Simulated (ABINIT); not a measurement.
Records of electronic-structure calculations.

```xyz
3
Lattice="0.000 3.715 3.715 3.715 0.000 3.715 3.715 3.715 0.000" Properties=species:S:1:pos:R:3 pbc="T T T" subject="Tl2Te (Fm-3m): third-order response" method="DFT LDA, scalar-relativistic, plane waves, HGH norm-conserving pseudopotentials" program="ABINIT 10.8.3" settings_of_one_run="cutoff 20 Ha, 4×4×4 k-mesh, nonlocal form Legendre, fixed occupations, q point (0, 0, 0), field response on, Raman on, tolvrs 1.00e-10" notes="The structure was built from a prototype and need not be the compound’s stable phase. The program’s warnings: Pseudopotential file pspxc: 1, not equal TO input ixc: 7 
 and input ival=0 not equal disk file ival=6
. The field response is not converged in its k mesh. ε∞, the Born charges and what follows from them are probably not converged in the k mesh. These are harmonic frequencies at zero temperature: anharmonic shifts and linewidths and thermal expansion are left out. Spin-orbit coupling is left out, which can matter for the heavy elements here. The HGH files keep few electrons and have no core correction, which is cheap but rough for Tl." space_group_after_relaxation="Fm-3m" volume_per_atom="34.2 Å³" highest_optical_zone_centre_mode_no_lo_to_term="85.8 cm⁻¹" lowest_optical_zone_centre_mode="59.8 cm⁻¹" highest_mode_moved_by_the_lo_to_term_probably_not_converged_in_the_k_mesh="99.5 cm⁻¹" mean_high_frequency_dielectric_constant_probably_not_converged_in_the_k_mesh="18.9" largest_born_charge_in_size_third_of_the_trace_probably_not_converged_in_the_k_mesh="2.98 e" mean_static_dielectric_constant_probably_not_converged_in_the_k_mesh="25.4" imaginary_optical_modes_at_the_zone_centre_no_q_mesh_in_this_session="none"
Te    0.000    0.000    0.000
Tl    1.857    1.857    1.857
Tl    5.572    5.572    5.572
```

Measured cost of this study's runs, whether or not they are used above (ABINIT, LDA, Tl2Te, 3 atoms), on shared hosts:

| run | k-mesh | cutoff | hardware | runs | wall time |
| --- | --- | --- | --- | --- | --- |
| single point | 4×4×4 | 20 Ha | 2 MPI ranks of AMD EPYC (Zen 3) | 2 | 12 to 19 s each |
| relax cell and atoms | 4×4×4 | 21 Ha | 2 MPI ranks of AMD EPYC (Zen 3) | 2 | 22 s to 2.8 min each |
| relax cell and atoms | 6×6×6 | 26 Ha | 2 MPI ranks of AMD EPYC (Zen 3) | 1 | 2.3 min |
| non-self-consistent bands | 6×6×6 | 20 Ha | 2 MPI ranks of AMD EPYC (Zen 3) | 1 | 10 s |
| zone-centre linear response | 4×4×4 | 20 Ha | 2 MPI ranks of AMD EPYC (Zen 3) | 1 | 15 min |
| zone-centre analysis | 4×4×4 | 20 Ha | 1 thread of AMD EPYC (Zen 3) | 1 | 3.5 s |

Each time is that of one step. Some steps read the files of earlier runs, which need not all be listed here.

[Host names and launcher messages were left out of these logs when they were recorded.]

[Logs are printed without paths, hosts, clocks, repeated set-up lines and the standing remarks that a program may print on its own settings, such as how far it seeks lower states.]

[Hosts, paths, dates, database ids (printed as entryN), source tags and the programs' standing remarks are cut or masked in the printed files.]
